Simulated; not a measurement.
# NO on Pt(100): change of the work function, part 2 of 5

Wanted: Δφ(θ) for NO/Pt(100), starting from the bridge site.

Plane-wave DFT, PBE-D3(BJ), built-in PAW (the session's first sound run).

So far, work function, upper face (eV): step 2 (the clean slab) 5.63.

## Step 3: The covered slab, k-mesh 4×4×1, coverage 0.111 ML

System of this step: NO/Pt(100). The cell holds 38 atoms: 36 Pt, 1 N and 1 O. Its edges and angles: a = 8.316 Å, b = 8.316 Å, c = 26.580 Å, α = 90.0°, β = 90.0°, γ = 90.0°. Vacuum lies along c.

The clean slab as it ended is repeated in the plane and the adsorbate is set on one face; the cell's size fixes the coverage, and the k-mesh shrinks with it to keep the sampling density about even. Adsorbate and upper layers relax, since the dipole depends on the height.

File input.yaml:

```yaml
crystal:
  lattice:
    - [8.3155757469, 0.0, 0.0]
    - [0.0, 8.3155757469, 0.0]
    - [0.0, 0.0, 26.5801813731]
  atoms:
    - { symbol: Pt, position: [0.1666666667, 0.1666666667, 0.338598141] }
    - { symbol: Pt, position: [0.0, 0.0, 0.4123372917] }
    - { symbol: Pt, position: [0.1666666667, 0.1666666667, 0.486118631] }
    - { symbol: Pt, position: [0.0, 0.0, 0.559161661] }
    - { symbol: Pt, position: [0.1666666667, 0.5, 0.338598141] }
    - { symbol: Pt, position: [0.0, 0.3333333333, 0.4123372917] }
    - { symbol: Pt, position: [0.1666666667, 0.5, 0.486118631] }
    - { symbol: Pt, position: [0.0, 0.3333333333, 0.559161661] }
    - { symbol: Pt, position: [0.1666666667, 0.8333333333, 0.338598141] }
    - { symbol: Pt, position: [0.0, 0.6666666667, 0.4123372917] }
    - { symbol: Pt, position: [0.1666666667, 0.8333333333, 0.486118631] }
    - { symbol: Pt, position: [0.0, 0.6666666667, 0.559161661] }
    - { symbol: Pt, position: [0.5, 0.1666666667, 0.338598141] }
    - { symbol: Pt, position: [0.3333333333, 0.0, 0.4123372917] }
    - { symbol: Pt, position: [0.5, 0.1666666667, 0.486118631] }
    - { symbol: Pt, position: [0.3333333333, 0.0, 0.559161661] }
    - { symbol: Pt, position: [0.5, 0.5, 0.338598141] }
    - { symbol: Pt, position: [0.3333333333, 0.3333333333, 0.4123372917] }
    - { symbol: Pt, position: [0.5, 0.5, 0.486118631] }
    - { symbol: Pt, position: [0.3333333333, 0.3333333333, 0.559161661] }
    - { symbol: Pt, position: [0.5, 0.8333333333, 0.338598141] }
    - { symbol: Pt, position: [0.3333333333, 0.6666666667, 0.4123372917] }
    - { symbol: Pt, position: [0.5, 0.8333333333, 0.486118631] }
    - { symbol: Pt, position: [0.3333333333, 0.6666666667, 0.559161661] }
    - { symbol: Pt, position: [0.8333333333, 0.1666666667, 0.338598141] }
    - { symbol: Pt, position: [0.6666666667, 0.0, 0.4123372917] }
    - { symbol: Pt, position: [0.8333333333, 0.1666666667, 0.486118631] }
    - { symbol: Pt, position: [0.6666666667, 0.0, 0.559161661] }
    - { symbol: Pt, position: [0.8333333333, 0.5, 0.338598141] }
    - { symbol: Pt, position: [0.6666666667, 0.3333333333, 0.4123372917] }
    - { symbol: Pt, position: [0.8333333333, 0.5, 0.486118631] }
    - { symbol: Pt, position: [0.6666666667, 0.3333333333, 0.559161661] }
    - { symbol: Pt, position: [0.8333333333, 0.8333333333, 0.338598141] }
    - { symbol: Pt, position: [0.6666666667, 0.6666666667, 0.4123372917] }
    - { symbol: Pt, position: [0.8333333333, 0.8333333333, 0.486118631] }
    - { symbol: Pt, position: [0.6666666667, 0.6666666667, 0.559161661] }
    - { symbol: "N", position: [0.1666666667, 0.0, 0.6170078805] }
    - { symbol: O, position: [0.1666666667, 0.0, 0.661401859] }
kpoints:
  mp_grid: { grid: [4, 4, 1] }
hamiltonian:
  xc: pbe
  dispersion: d3bj
scf:
  occupations: { method: fermi_dirac, width: 0.1 }
  convergence: { dr2_threshold: 1.0e-08 }
efield:
  axis: 3
  dipole_correction: true
  ramp_position: 0.97
  ramp_width: 0.06
relax:
  f_tol: 0.02
  max_steps: 60
  constraints:
    - { sites: [0, 1, 4, 5, 8, 9, 12, 13, 16, 17, 20, 21, 24, 25, 28, 29, 32, 33] }
output:
  bader: true
  write_potential: true
  write_density: true
  volumetric_format: npy
```

Command:

```
$ dft run input.yaml --threads 4 --pin off --max-ram 12288MiB --backend cpu --events-out ev --progress --plain --runs-dir out
```

Numbers of over 12 decimals in the logs are rounded to 6 here.

The program printed:

```text
[...]
Crystal: 38 atoms, lattice volume = 1837.988 Å³
Basis set: ecut = 420 eV, 35881 PW (Γ), exchange–correlation on 120×120×360 points (8 copies of the dense FFT grid, shifted against one another)
Bands: 396, of which v1, the nominal top of the filled ones, is band 330 counted from 1 (329 counted from 0)
Symmetry: 4 space group operations
[...]
k-points: 9 of 16
[...]
SCF iter   1: F=—  HF=-451784.100991 eV  |F-HF|=—  |Δ(HF+E_count)|=         —  Δρ=8.05e-3  dr2=8.62e0  ethr=1.77e-3  p=-0.059 e·Å  D=-5.85e-3 V/Å  ΔV_dip=0.16 eV  dr2_dipole=1.41e0  V_vac-E_F(+/−)=5.31/5.16 eV  ⟨swp⟩=7.2  Hψ=15359  notcnv=0  defer=155
[...]
SCF iter  13: F=-451783.781456 eV  HF=-451783.781456 eV  |F-HF|=3.17e-8  |Δ(HF+E_count)|=   1.33e-7  Δρ=2.91e-7  dr2=4.56e-9  ethr=1.52e-12  p=0.061 e·Å  D=5.98e-3 V/Å  ΔV_dip=-0.16 eV  dr2_dipole=3.13e-12  V_vac-E_F(+/−)=5.49/5.65 eV  ⟨swp⟩=9.2  Hψ=22749  notcnv=0
SCF 1 converged in 13 iterations: F = -451783.781456 eV  dr2 = 4.56e-9
[...]
relax step   1: F+E_penalty+E_count = -451783.78145575 eV  Δ(F+E_penalty+E_count) = +0.000e0 eV  max|allowed force component| = 1.491e0 eV/Å  Δτ_max = 0.0000 Å  (13 SCF iters, accepted)
[...]
SCF iter   1: F=—  HF=-451784.119451 eV  |F-HF|=—  |Δ(HF+E_count)|=         —  Δρ=6.34e-3  dr2=4.22e-1  ethr=5.08e-5  p=0.061 e·Å  D=5.98e-3 V/Å  ΔV_dip=-0.16 eV  dr2_dipole=3.09e-2  V_vac-E_F(+/−)=5.50/5.66 eV  ⟨swp⟩=2.0  Hψ=12933  notcnv=0  defer=309
[...]
eigensolver tolerance schedule calibrated: the retry pair's looser diagonalisation under-reported the residual by θ = 0.21 (0.12/decade); ethr = c·dr2/N_el runs at the constant in force after the calibration composes with the one it found (an armed cap, an earlier calibration), c = 7.4e-2
[...]
SCF iter   2: F=—  HF=-451784.102078 eV  |F-HF|=—  |Δ(HF+E_count)|=   1.74e-2  Δρ=2.42e-3  dr2=1.51e-1  ethr=4.75e-5  p=0.038 e·Å  D=3.74e-3 V/Å  ΔV_dip=-0.10 eV  dr2_dipole=1.17e-3  V_vac-E_F(+/−)=5.56/5.66 eV  ⟨swp⟩=2.3  Hψ=6346  notcnv=0  defer=309
[...]
SCF iter  12: F=-451784.057317 eV  HF=-451784.057317 eV  |F-HF|=4.80e-8  |Δ(HF+E_count)|=   9.06e-8  Δρ=4.54e-7  dr2=9.48e-9  ethr=1.12e-12  p=0.034 e·Å  D=3.37e-3 V/Å  ΔV_dip=-0.09 eV  dr2_dipole=6.33e-12  V_vac-E_F(+/−)=5.57/5.65 eV  ⟨swp⟩=7.2  Hψ=23592  notcnv=0
SCF 2 converged in 12 iterations: F = -451784.057317 eV  dr2 = 9.48e-9
[...]
relax step   2: F+E_penalty+E_count = -451784.05731666 eV  Δ(F+E_penalty+E_count) = -2.759e-1 eV  max|allowed force component| = 1.295e0 eV/Å  Δτ_max = 0.1910 Å  (12 SCF iters, accepted)
SCF iter   1: F=—  HF=-451784.158712 eV  |F-HF|=—  |Δ(HF+E_count)|=         —  Δρ=5.28e-3  dr2=2.82e-1  ethr=1.83e-4  p=0.034 e·Å  D=3.37e-3 V/Å  ΔV_dip=-0.09 eV  dr2_dipole=1.21e-6  V_vac-E_F(+/−)=5.57/5.65 eV  ⟨swp⟩=4.0  Hψ=9158  notcnv=0  defer=292
[...]
SCF iter  11: F=-451784.127018 eV  HF=-451784.127018 eV  |F-HF|=4.20e-8  |Δ(HF+E_count)|=   8.67e-8  Δρ=3.33e-7  dr2=5.42e-9  ethr=1.52e-12  p=0.015 e·Å  D=1.46e-3 V/Å  ΔV_dip=-0.04 eV  dr2_dipole=2.22e-10  V_vac-E_F(+/−)=5.62/5.66 eV  ⟨swp⟩=8.8  Hψ=21505  notcnv=0
SCF 3 converged in 11 iterations: F = -451784.127018 eV  dr2 = 5.42e-9
relax step   3: F+E_penalty+E_count = -451784.12701806 eV  Δ(F+E_penalty+E_count) = -6.970e-2 eV  max|allowed force component| = 7.322e-1 eV/Å  Δτ_max = 0.1053 Å  (11 SCF iters, accepted)
[...]
relax step   4: F+E_penalty+E_count = -451784.13599184 eV  Δ(F+E_penalty+E_count) = -8.974e-3 eV  max|allowed force component| = 1.773e-1 eV/Å  Δτ_max = 0.0369 Å  (10 SCF iters, accepted)
[...]
relax step   5: F+E_penalty+E_count = -451784.13639961 eV  Δ(F+E_penalty+E_count) = -4.078e-4 eV  max|allowed force component| = 3.566e-2 eV/Å  Δτ_max = 0.0038 Å  (8 SCF iters, accepted)
SCF iter   1: F=—  HF=-451784.137738 eV  |F-HF|=—  |Δ(HF+E_count)|=         —  Δρ=4.47e-5  dr2=2.79e-5  ethr=2.21e-8  p=0.012 e·Å  D=1.16e-3 V/Å  ΔV_dip=-0.03 eV  dr2_dipole=1.04e-6  V_vac-E_F(+/−)=5.62/5.66 eV  ⟨swp⟩=3.0  Hψ=7254  notcnv=0  defer=309
[...]
SCF iter   6: F=-451784.136417 eV  HF=-451784.136417 eV  |F-HF|=4.10e-8  |Δ(HF+E_count)|=   5.15e-8  Δρ=4.10e-7  dr2=8.29e-9  ethr=1.52e-12  p=0.011 e·Å  D=1.10e-3 V/Å  ΔV_dip=-0.03 eV  dr2_dipole=1.80e-11  V_vac-E_F(+/−)=5.63/5.66 eV  ⟨swp⟩=7.9  Hψ=23725  notcnv=0
SCF 6 converged in 6 iterations: F = -451784.136417 eV  dr2 = 8.29e-9
relax step   6: F+E_penalty+E_count = -451784.13641690 eV  Δ(F+E_penalty+E_count) = -1.729e-5 eV  max|allowed force component| = 7.725e-4 eV/Å  Δτ_max = 0.0008 Å  (6 SCF iters, accepted)
NSCF: frozen V_eff on 9 k-points
the search or the solves at the SCF's close seem to have found levels that the self-consistency loop had missed (the run counts 1). By its estimate they hold under 1e-12 electrons; where the run keeps them, the occupations were computed again with them
WARN: The output density's exchange-correlation potential varies sharply where the density is thin. Do not read a vacuum level from v_tot or v_xc, or from such a field of the output density. On a cell that repeats whose density bears no net charge and no dipole along the vacuum's axis use v_es (v_loc + v_h of the components); under efield.dipole_correction with no amplitude use v_es + v_field, which holds any externa [...]
SCF converged after 6 iterations
Free energy (F): -451784.136417 eV
[...]
Internal energy: -451782.197916 eV  (E = F + TS)
E sigma→0 (E₀):  -451783.167167 eV
Entropy (-TS):   -1.938501 eV (-51.013 meV/atom)
Fermi energy:    3.028822 eV
Dipole field:    D = 0.001100 V/Å  (p = 0.011177 e·Å, saw-weighted, corrected)
Work function:   Φ+ = 5.6263 eV   Φ− = 5.6556 eV
[...]
--- Forces (eV/Å), atoms counted from 1 ---
  atom   1  Pt     0.00000000     0.02702660     0.11116982
  atom   2  Pt     0.06305916     0.00000000     0.01527486
  atom   3  Pt     0.00000000     0.00031141    -0.00045025
  atom   4  Pt    -0.00047660     0.00000000     0.00027431
  atom   5  Pt     0.00000000     0.00000000     0.06534028
  atom   6  Pt    -0.03462437    -0.08429220    -0.11951736
  atom   7  Pt     0.00000000     0.00000000     0.00054778
  atom   8  Pt     0.00026927    -0.00020602    -0.00008852
  atom   9  Pt     0.00000000    -0.02702660     0.11116982
  atom  10  Pt    -0.03462437     0.08429220    -0.11951736
  atom  11  Pt     0.00000000    -0.00031141    -0.00045025
  atom  12  Pt     0.00026927     0.00020602    -0.00008852
  atom  13  Pt     0.00914486     0.02226524     0.11032510
  atom  14  Pt    -0.06305916     0.00000000     0.01527486
  atom  15  Pt    -0.00012502     0.00008542    -0.00018655
  atom  16  Pt     0.00047660     0.00000000     0.00027431
  atom  17  Pt    -0.03240963     0.00000000     0.01237115
  atom  18  Pt     0.03462437    -0.08429220    -0.11951736
  atom  19  Pt    -0.00051021     0.00000000     0.00011122
  atom  20  Pt    -0.00026927    -0.00020602    -0.00008852
  atom  21  Pt     0.00914486    -0.02226524     0.11032510
  atom  22  Pt     0.03462437     0.08429220    -0.11951736
  atom  23  Pt    -0.00012502    -0.00008542    -0.00018655
  atom  24  Pt    -0.00026927     0.00020602    -0.00008852
  atom  25  Pt    -0.00914486     0.02226524     0.11032510
  atom  26  Pt     0.00000000     0.00000000     0.08329237
  atom  27  Pt     0.00012502     0.00008542    -0.00018655
  atom  28  Pt     0.00000000     0.00000000     0.00007327
  atom  29  Pt     0.03240963     0.00000000     0.01237115
  atom  30  Pt     0.00000000    -0.05795621    -0.19438983
  atom  31  Pt     0.00051021     0.00000000     0.00011122
  atom  32  Pt     0.00000000     0.00004759     0.00036074
  atom  33  Pt    -0.00914486    -0.02226524     0.11032510
  atom  34  Pt     0.00000000     0.05795621    -0.19438983
  atom  35  Pt     0.00012502    -0.00008542    -0.00018655
  atom  36  Pt     0.00000000    -0.00004759     0.00036074
  atom  37  N      0.00000000     0.00000000    -0.00007306
  atom  38  O      0.00000000     0.00000000    -0.00077252
  max |Σ_I F_I| component: 1.71e-5 eV/Å
--- Band table (eV; the first three rows and the last of 9) ---
  k-point 0: bands = [... 326 lower, 2.7508, 2.8575, 2.8905, 2.9411, 2.9643, 2.9705, 2.9999, 3.0013, ... 62 higher]
  k-point 1: bands = [... 326 lower, 2.9215, 2.9281, 2.9476, 2.9924, 3.0249, 3.0332, 3.0389, 3.0413, ... 62 higher]
  k-point 2: bands = [... 326 lower, 2.9946, 3.0019, 3.0122, 3.0192, 3.0218, 3.0234, 3.0716, 3.1227, ... 62 higher]
  k-point 8: bands = [... 326 lower, 3.0508, 3.0582, 3.1394, 3.1401, 3.1954, 3.2045, 3.2690, 3.4871, ... 62 higher]
--- Relaxed structure (6 steps of the walk, 6 accepted, 0 SCFs on fresh bases) ---
  F+E_penalty+E_count = -451784.13641690 eV   max|allowed force component| = 7.725e-4 eV/Å
  atoms:
    - { symbol: Pt, position: [0.166667, 0.1666666667, 0.338598141] }
    - { symbol: Pt, position: [1.6666679732231004e-11, 0.0, 0.4123372917] }
    - { symbol: Pt, position: [0.166667, 0.164263, 0.487087] }
    - { symbol: Pt, position: [-0.00985994, 0.0, 0.565745] }
    - { symbol: Pt, position: [0.166667, 0.5, 0.338598141] }
    - { symbol: Pt, position: [1.6666679732231004e-11, 0.3333333333, 0.4123372917] }
    - { symbol: Pt, position: [0.166667, 0.5, 0.485423] }
    - { symbol: Pt, position: [-0.000555892, 0.336353, 0.558780] }
    - { symbol: Pt, position: [0.166667, 0.8333333333, 0.338598141] }
    - { symbol: Pt, position: [1.6666679732231004e-11, 0.6666666667, 0.4123372917] }
    - { symbol: Pt, position: [0.166667, 0.835737, 0.487087] }
    - { symbol: Pt, position: [-0.000555892, 0.663647, 0.558780] }
    - { symbol: Pt, position: [0.500000, 0.1666666667, 0.338598141] }
    - { symbol: Pt, position: [0.333333, 0.0, 0.4123372917] }
    - { symbol: Pt, position: [0.498658, 0.164466, 0.487006] }
    - { symbol: Pt, position: [0.343193, 0.0, 0.565745] }
    - { symbol: Pt, position: [0.500000, 0.5, 0.338598141] }
    - { symbol: Pt, position: [0.333333, 0.3333333333, 0.4123372917] }
    - { symbol: Pt, position: [0.500764, 0.5, 0.485297] }
    - { symbol: Pt, position: [0.333889, 0.336353, 0.558780] }
    - { symbol: Pt, position: [0.500000, 0.8333333333, 0.338598141] }
    - { symbol: Pt, position: [0.333333, 0.6666666667, 0.4123372917] }
    - { symbol: Pt, position: [0.498658, 0.835534, 0.487006] }
    - { symbol: Pt, position: [0.333889, 0.663647, 0.558780] }
    - { symbol: Pt, position: [0.833333, 0.1666666667, 0.338598141] }
    - { symbol: Pt, position: [0.666667, 0.0, 0.4123372917] }
    - { symbol: Pt, position: [0.834676, 0.164466, 0.487006] }
    - { symbol: Pt, position: [0.666667, 0.0, 0.560689] }
    - { symbol: Pt, position: [0.833333, 0.5, 0.338598141] }
    - { symbol: Pt, position: [0.666667, 0.3333333333, 0.4123372917] }
    - { symbol: Pt, position: [0.832570, 0.5, 0.485297] }
    - { symbol: Pt, position: [0.666667, 0.335036, 0.559332] }
    - { symbol: Pt, position: [0.833333, 0.8333333333, 0.338598141] }
    - { symbol: Pt, position: [0.666667, 0.6666666667, 0.4123372917] }
    - { symbol: Pt, position: [0.834676, 0.835534, 0.487006] }
    - { symbol: Pt, position: [0.666667, 0.664964, 0.559332] }
    - { symbol: N, position: [0.166667, 0.0, 0.615081] }
    - { symbol: O, position: [0.166667, 0.0, 0.659643] }
--- Bader charges: 38 sites ---
  site symbol  charge [e]  shift [e]
     0     Pt     -0.0542     0.0000
     1     Pt      0.0513     0.0000
     2     Pt      0.0336     0.0000
     3     Pt      0.1664     0.0007
     4     Pt     -0.0534     0.0000
     5     Pt      0.0561     0.0000
     6     Pt      0.0515     0.0000
     7     Pt     -0.0598     0.0000
     8     Pt     -0.0542     0.0000
     9     Pt      0.0561     0.0000
    10     Pt      0.0336     0.0000
    11     Pt     -0.0599     0.0000
    12     Pt     -0.0549     0.0000
    13     Pt      0.0513     0.0000
    14     Pt      0.0256     0.0000
    15     Pt      0.1664     0.0007
    16     Pt     -0.0485     0.0000
    17     Pt      0.0561     0.0000
    18     Pt      0.0573     0.0000
    19     Pt     -0.0599     0.0000
    20     Pt     -0.0549     0.0000
    21     Pt      0.0561     0.0000
    22     Pt      0.0256     0.0000
    23     Pt     -0.0598     0.0000
    24     Pt     -0.0549     0.0000
    25     Pt      0.0516     0.0000
    26     Pt      0.0256     0.0000
    27     Pt     -0.0569     0.0001
    28     Pt     -0.0485     0.0000
    29     Pt      0.0496     0.0000
    30     Pt      0.0573     0.0000
    31     Pt     -0.0523     0.0000
    32     Pt     -0.0549     0.0000
    33     Pt      0.0496     0.0000
    34     Pt      0.0256     0.0000
    35     Pt     -0.0523     0.0000
    36      N      0.0608     0.0045
    37      O     -0.3278     0.0033
  estimated error of the sums over rays = 5.1e-4 e
```

Run time: 35 min. Hardware: 4 threads of Arm Neoverse V1, shared host; peak memory 8.2 GiB; 2.3 h of CPU time.

This run has no spin polarisation although its electron count is odd.

Step by step:

| step | energy less that of the first step (eV) | largest force component (eV/Å) |
| --- | --- | --- |
| 1 | 0.0000 | 1.4914 |
| 2 | -0.2759 | 1.2954 |
| 3 | -0.3456 | 0.7322 |
| 4 | -0.3545 | 0.1773 |
| 5 | -0.3549 | 0.0357 |
| 6 | -0.3550 | 0.0008 |

Forces are held to the 4 operations that the run works with; a distortion that breaks them can't arise in this run.

The atoms that moved most (Å):

| atom | dx | dy | dz | length |
| --- | --- | --- | --- | --- |
| Pt16 | 0.082 | 0.000 | 0.175 | 0.193 |
| Pt4 | -0.082 | 0.000 | 0.175 | 0.193 |
| N37 | 0.000 | 0.000 | -0.051 | 0.051 |
| O38 | 0.000 | 0.000 | -0.047 | 0.047 |
| Pt28 | 0.000 | 0.000 | 0.041 | 0.041 |
| Pt11 | 0.000 | 0.020 | 0.026 | 0.033 |
| Pt3 | 0.000 | -0.020 | 0.026 | 0.033 |
| Pt15 | -0.011 | -0.018 | 0.024 | 0.032 |

The relaxed structure:

```xyz
38
Lattice="8.3156 0.0000 0.0000 0.0000 8.3156 0.0000 0.0000 0.0000 26.5802" Properties=species:S:1:pos:R:3
Pt    1.3859    1.3859    9.0000
Pt    0.0000    0.0000   10.9600
Pt    1.3859    1.3659   12.9469
Pt   -0.0820    0.0000   15.0376
Pt    1.3859    4.1578    9.0000
Pt    0.0000    2.7719   10.9600
Pt    1.3859    4.1578   12.9026
Pt   -0.0046    2.7970   14.8525
Pt    1.3859    6.9296    9.0000
Pt    0.0000    5.5437   10.9600
Pt    1.3859    6.9496   12.9469
Pt   -0.0046    5.5186   14.8525
Pt    4.1578    1.3859    9.0000
Pt    2.7719    0.0000   10.9600
Pt    4.1466    1.3676   12.9447
Pt    2.8538    0.0000   15.0376
Pt    4.1578    4.1578    9.0000
Pt    2.7719    2.7719   10.9600
Pt    4.1641    4.1578   12.8993
Pt    2.7765    2.7970   14.8525
Pt    4.1578    6.9296    9.0000
Pt    2.7719    5.5437   10.9600
Pt    4.1466    6.9479   12.9447
Pt    2.7765    5.5186   14.8525
Pt    6.9296    1.3859    9.0000
Pt    5.5437    0.0000   10.9600
Pt    6.9408    1.3676   12.9447
Pt    5.5437    0.0000   14.9032
Pt    6.9296    4.1578    9.0000
Pt    5.5437    2.7719   10.9600
Pt    6.9233    4.1578   12.8993
Pt    5.5437    2.7860   14.8671
Pt    6.9296    6.9296    9.0000
Pt    5.5437    5.5437   10.9600
Pt    6.9408    6.9479   12.9447
Pt    5.5437    5.5296   14.8671
N     1.3859    0.0000   16.3490
O     1.3859    0.0000   17.5334
```

This step gave:

```
energy at zero smearing        : -451783.1672 eV
work function, upper face      : 5.626 eV
work function, lower face      : 5.656 eV
dipole along the normal        : 0.01118 e·Å
step between the vacuum levels : -0.02926 eV
```

Running mean over 1.96 Å of the planar mean; the ramp of the sawtooth is left out. Electron's electrostatic potential energy less the Fermi level against z:

| z (Å) | electron's electrostatic potential energy less the Fermi level (eV) |
| --- | --- |
| 3.5 | 5.66 |
| 4.0 | 5.66 |
| 4.5 | 5.65 |
| 5.0 | 5.65 |
| 5.5 | 5.65 |
| 6.0 | 5.61 |
| 6.5 | 5.49 |
| 7.0 | 4.95 |
| 7.5 | 2.59 |
| 8.0 | -3.02 |
| 8.5 | -8.76 |
| 9.0 | -11.3 |
| 9.5 | -11.8 |
| 10.0 | -12.0 |
| 10.5 | -12.1 |
| 11.0 | -12.2 |
| 11.5 | -12.2 |
| 12.0 | -12.2 |
| 12.5 | -12.2 |
| 13.0 | -12.2 |
| 13.5 | -12.1 |
| 14.0 | -11.9 |
| 14.5 | -11.8 |
| 15.0 | -11.2 |
| 15.5 | -8.36 |
| 16.0 | -2.57 |
| 16.5 | 2.27 |
| 17.0 | 4.00 |
| 17.5 | 4.68 |
| 18.0 | 5.04 |
| 18.5 | 5.33 |
| 19.0 | 5.57 |
| 19.5 | 5.62 |
| 20.0 | 5.63 |
| 20.5 | 5.63 |
| 21.0 | 5.63 |
| 21.5 | 5.63 |
| 22.0 | 5.63 |
| 22.5 | 5.63 |
| 23.0 | 5.63 |

The relaxation took 6 steps and lowered the energy by 0.35 eV; the largest force on the free atoms ends at 7.7e-4 eV/Å.

The covered face has 5.63 eV, -0.00 eV against the clean one; the bare back face has moved by +0.02 eV, a measure of how thin the slab is.

(Part 2 of 5 ends here.)

[Logs are printed without paths, hosts, clocks, repeated set-up lines and the standing remarks that a program may print on its own settings, such as how far it seeks lower states.]

[Hosts, paths, dates, database ids (printed as entryN), source tags and the programs' standing remarks are cut or masked in the printed files.]

[Maps of the electrostatic potential energy from the program leave out the sawtooth potential of an applied field or a dipole correction, so their vacuum need not be flat; planar profiles and work functions include it.]
